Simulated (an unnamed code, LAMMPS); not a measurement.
# Amorphous Cd12Hg24S36 (72 atoms): cost and accuracy of settings, part 2 of 2

One fixed geometry of amorphous Cd12Hg24S36 (72 atoms) is solved on a ladder of settings. A setting counts as converged where the r.m.s. difference of forces stays under 1 % of the r.m.s. force.

unnamed code; Kohn-Sham DFT, PBE, PAW (set soft_2, large core), plane waves.

The cell: 12 Cd, 24 Hg and 36 S. The quench rate of 100 K/ps is many orders above laboratory rates. The network of bonds at the start is that of the classical potential that made the cell. Only the Γ point is sampled in the main run, in a cell whose shortest periodic width is 12 Å. Spin–orbit coupling is left out.

So far. Step 9 (Cutoff 600 eV): Forces differ from the reference by 0.23 meV/Å r.m.s., 0.052 % of their size, well within a tolerance of 1 %; the energy by -1.1 meV/atom. It took 2 min and 18 cycles; the reference's time can't be set against it, since the two runs asked for unlike analyses. Step 10 (Changed: total_charge = 1): Forces differ from the reference by 32 meV/Å r.m.s., 7.4 % of their size.

**13. Structure statistics**

Bonds and neighbours are counted at the geometry of the runs.

Density 6.45 g/cm³, 26.15 Å³ an atom.

g(r), total and by pair (bins of 0.2 Å):

| r (Å) | total | S-S | S-Hg | S-Cd | Hg-Hg | Hg-Cd | Cd-Cd |
| --- | --- | --- | --- | --- | --- | --- | --- |
| 2.40 | 0.09 | 0.00 | 0.00 | 0.56 | 0.00 | 0.00 | 0.00 |
| 2.60 | 3.67 | 0.00 | 5.58 | 10.91 | 0.00 | 0.00 | 0.00 |
| 2.80 | 1.19 | 0.14 | 3.24 | 0.23 | 0.00 | 0.34 | 0.00 |
| 3.00 | 0.72 | 1.30 | 1.08 | 0.00 | 0.00 | 0.30 | 0.00 |
| 3.20 | 0.86 | 1.49 | 0.79 | 0.17 | 1.73 | 0.00 | 0.00 |
| 3.40 | 0.72 | 1.17 | 0.24 | 0.00 | 2.66 | 0.45 | 0.00 |
| 3.60 | 0.82 | 0.71 | 0.54 | 0.41 | 1.59 | 1.98 | 0.00 |
| 3.80 | 0.82 | 0.56 | 0.42 | 0.36 | 1.79 | 2.34 | 0.75 |
| 4.00 | 1.14 | 1.78 | 0.71 | 0.43 | 1.15 | 1.98 | 1.31 |
| 4.20 | 1.65 | 2.54 | 0.88 | 0.98 | 1.35 | 2.65 | 4.12 |
| 4.40 | 1.40 | 1.68 | 1.12 | 1.62 | 0.81 | 1.77 | 1.61 |
| 4.60 | 0.86 | 0.98 | 0.99 | 0.50 | 0.73 | 0.73 | 1.47 |
| 4.80 | 0.94 | 0.76 | 0.86 | 1.12 | 1.58 | 0.67 | 0.93 |
| 5.00 | 1.00 | 0.88 | 1.00 | 1.39 | 0.93 | 0.73 | 1.25 |
| 5.20 | 0.77 | 0.64 | 0.70 | 1.28 | 0.68 | 0.67 | 0.37 |
| 5.40 | 0.78 | 0.72 | 0.92 | 1.06 | 0.35 | 0.45 | 1.06 |
| 5.60 | 0.89 | 0.71 | 1.30 | 0.94 | 0.66 | 0.41 | 0.32 |
| 5.80 | 0.96 | 0.89 | 1.21 | 0.93 | 0.70 | 0.77 | 0.62 |
| 6.00 | 1.05 | 0.90 | 1.33 | 0.96 | 0.43 | 1.52 | 0.30 |

Bonds by pair of elements; cutoffs follow the first minimum of g(r), held within bounds set by covalent radii, and pairs that aren't listed don't count as bonded:

| pair A-B | cutoff (Å) | bonds | mean length (Å) | spread (Å) | shortest (Å) | B about A | A about B |
| --- | --- | --- | --- | --- | --- | --- | --- |
| S-Hg | 3.15 | 90 | 2.75 | 0.161 | 2.53 | 2.5 | 3.75 |
| S-Cd | 2.98 | 45 | 2.59 | 0.059 | 2.47 | 1.25 | 3.75 |

The cutoff for S-Hg falls short of the minimum of g(r), so counts run low and odd coordinations can be artefacts.

How many atoms have how many bonded neighbours:

| element | mean | 2 | 3 | 4 | 5 | 6 |
| --- | --- | --- | --- | --- | --- | --- |
| Cd | 3.75 | 0 | 3 | 9 | 0 | 0 |
| Hg | 3.75 | 1 | 9 | 9 | 5 | 0 |
| S | 3.75 | 5 | 8 | 16 | 5 | 2 |

Bond angles (no mean is given where the spread exceeds 20°):

| angle | count | mean (°) | spread (°) |
| --- | --- | --- | --- |
| S-Hg-S | 132 | - | - |
| Hg-S-Hg | 99 | - | - |
| Cd-S-Hg | 88 | 107 | 19.7 |
| S-Cd-S | 63 | 109 | 7.2 |
| Cd-S-Cd | 18 | 114 | 10.5 |

Bond length by coordination (bonds to H left out):

| element | coordination | atoms | mean bond length (Å) |
| --- | --- | --- | --- |
| Cd | 3 | 3 | 2.56 |
| Cd | 4 | 9 | 2.59 |
| Hg | 2 | 1 | 2.67 |
| Hg | 3 | 9 | 2.67 |
| Hg | 4 | 9 | 2.73 |
| Hg | 5 | 5 | 2.87 |
| S | 2 | 5 | 2.65 |
| S | 3 | 8 | 2.66 |
| S | 4 | 16 | 2.69 |
| S | 5 | 5 | 2.71 |
| S | 6 | 2 | 2.79 |

Rings of the network by King's shortest-path rule, up to 12 atoms, one path for each pair of neighbours; H, halogens, alkali and alkaline-earth atoms are left out, and the last column divides by all other atoms, bonded or not:

| ring size (atoms) | rings | per network atom |
| --- | --- | --- |
| 4 | 22 | 0.306 |
| 6 | 71 | 0.986 |
| 8 | 50 | 0.694 |
| 10 | 5 | 0.069 |
| 12 | 1 | 0.014 |

For some of the pairs, g(r) has its first main peak near 3.1 Å (S-S), 2.7 Å (S-Hg), 2.6 Å (S-Cd), 3.5 Å (Hg-Hg) and 4.2 Å (Cd-Cd). Rings of 6 atoms are the most common (48 % of those counted); sizes run from 4 to 12, where the search stops.

A closer look about Hg14, whose charge lies farthest from its element's mean: 14 atoms, nearest first, numbered in the order of the input, with positions taken from that point.

| atom | x | y | z | distance (Å) | bonds | Löwdin charge (e) | Fx | Fy | Fz (eV/Å) |
| --- | --- | --- | --- | --- | --- | --- | --- | --- | --- |
| Hg14 | 0.00 | 0.00 | 0.00 | 0.00 | 2 | 0.49 | -0.10 | -0.84 | -0.52 |
| S55 | -0.98 | 2.18 | 1.04 | 2.61 | 4 | -0.93 | -0.25 | 0.53 | -0.09 |
| S71 | 0.37 | -0.56 | 2.65 | 2.74 | 2 | -0.70 | -0.36 | 0.62 | -0.31 |
| Cd7 | -1.28 | -0.97 | -2.47 | 2.94 | 3 | 1.08 | 0.30 | 0.62 | 0.51 |
| Hg15 | 3.10 | -0.93 | 0.35 | 3.26 | 4 | 0.96 | 0.07 | 0.35 | 0.59 |
| Hg19 | 1.07 | 2.67 | 2.60 | 3.88 | 5 | 1.03 | 0.43 | 0.27 | -0.11 |
| Cd6 | -3.09 | 1.18 | 2.15 | 3.95 | 4 | 1.25 | 0.02 | -0.19 | -0.16 |
| Hg35 | -0.82 | -3.93 | 0.15 | 4.02 | 4 | 0.90 | 0.09 | -0.32 | 0.68 |
| S65 | 2.01 | -3.58 | 0.53 | 4.14 | 6 | -0.87 | -0.71 | 0.14 | -0.22 |
| S63 | 3.27 | 0.61 | 2.58 | 4.21 | 4 | -0.71 | 0.59 | -0.49 | -0.98 |
| Cd9 | 1.19 | -2.87 | 2.97 | 4.29 | 4 | 1.24 | -0.34 | -0.17 | 0.15 |
| Hg29 | 2.94 | 2.87 | -1.27 | 4.30 | 3 | 0.98 | 0.80 | 0.35 | 0.60 |
| S39 | -2.64 | -2.96 | -1.65 | 4.30 | 5 | -0.94 | 0.11 | -0.25 | 0.24 |
| S64 | 3.99 | 0.58 | -1.61 | 4.34 | 4 | -0.82 | -0.71 | -0.51 | -0.32 |

The column of bonds counts only the pairs S-Hg within 3.15 Å, S-Cd within 2.98 Å; other neighbours, such as metal atoms beside each other in a compound, aren't counted, and periodic images can show an atom twice.

**14. Results**

```
free energy per atom        : -5496.3098 eV/atom
pressure                    : -0.4484 GPa
r.m.s. force component      : 0.4335 eV/Å
wall time of the 8 DFT runs : 21 min
```

In words: Tightening the reference moves its forces by 0.052 % with a cutoff of 600 eV and 15 % with the k-mesh 2×2×2, so it isn't converged in k-sampling. Of the other numerical variants, cutoff 200 eV (13 %) lies over 1 %. Among the changes of functional, dispersion, potentials or spin set against this reference that can be judged, dispersion D3(BJ)+ATM moves the forces most, by 10 meV/Å r.m.s. (2.4 %). Left aside here: functional LDA (small core) (83 meV/Å).

Counting bands leaves a spacing of only 0.036 eV (at Γ alone), which the smearing bridges: 4 levels are partly filled by over 2 %, so a gap, if any, is small at this level.

What to keep in mind: The geometry was minimised with a classical potential after classical dynamics and isn't relaxed at this level: its force components are 0.43 eV/Å r.m.s. Charged cells carry a uniform neutralising background, with no correction for images.

Measured cost of this study's runs, whether or not they are used above (CdHg2S3, 72 atoms), on shared hosts:

| program | run | level | charge | k-mesh | cutoff | hardware | runs | wall time |
| --- | --- | --- | --- | --- | --- | --- | --- | --- |
| unnamed code | SCF and DOS | PBE | 0 | 1×1×1 | 420 eV | 4 threads of Arm Neoverse N1 | 2 | 82 to 90 s each |
| unnamed code | SCF and DOS | LDA | 0 | 1×1×1 | 420 eV | 4 threads of Arm Neoverse N1 | 1 | 88 s |
| unnamed code | SCF and DOS (altered settings) | PBE | 0 | 1×1×1 | 200 eV | 4 threads of Arm Neoverse N1 | 1 | 32 s |
| unnamed code | SCF and DOS | PBE+D3(BJ) | 0 | 1×1×1 | 420 eV | 4 threads of Arm Neoverse N1 | 1 | 77 s |
| unnamed code | SCF and DOS | PBE | 0 | 2×2×2 | 420 eV | 4 threads of Arm Neoverse N1 | 1 | 12 min |
| unnamed code | SCF and DOS | PBE | 0 | 1×1×1 | 600 eV | 4 threads of Arm Neoverse N1 | 1 | 2 min |
| unnamed code | SCF and DOS | PBE | +1 | 1×1×1 | 420 eV | 4 threads of Arm Neoverse N1 | 1 | 75 s |

[Logs are printed without paths, hosts, clocks, repeated set-up lines and the standing remarks that a program may print on its own settings, such as how far it seeks lower states.]

[Hosts, paths, dates, database ids (printed as entryN), source tags and the programs' standing remarks are cut or masked in the printed files.]
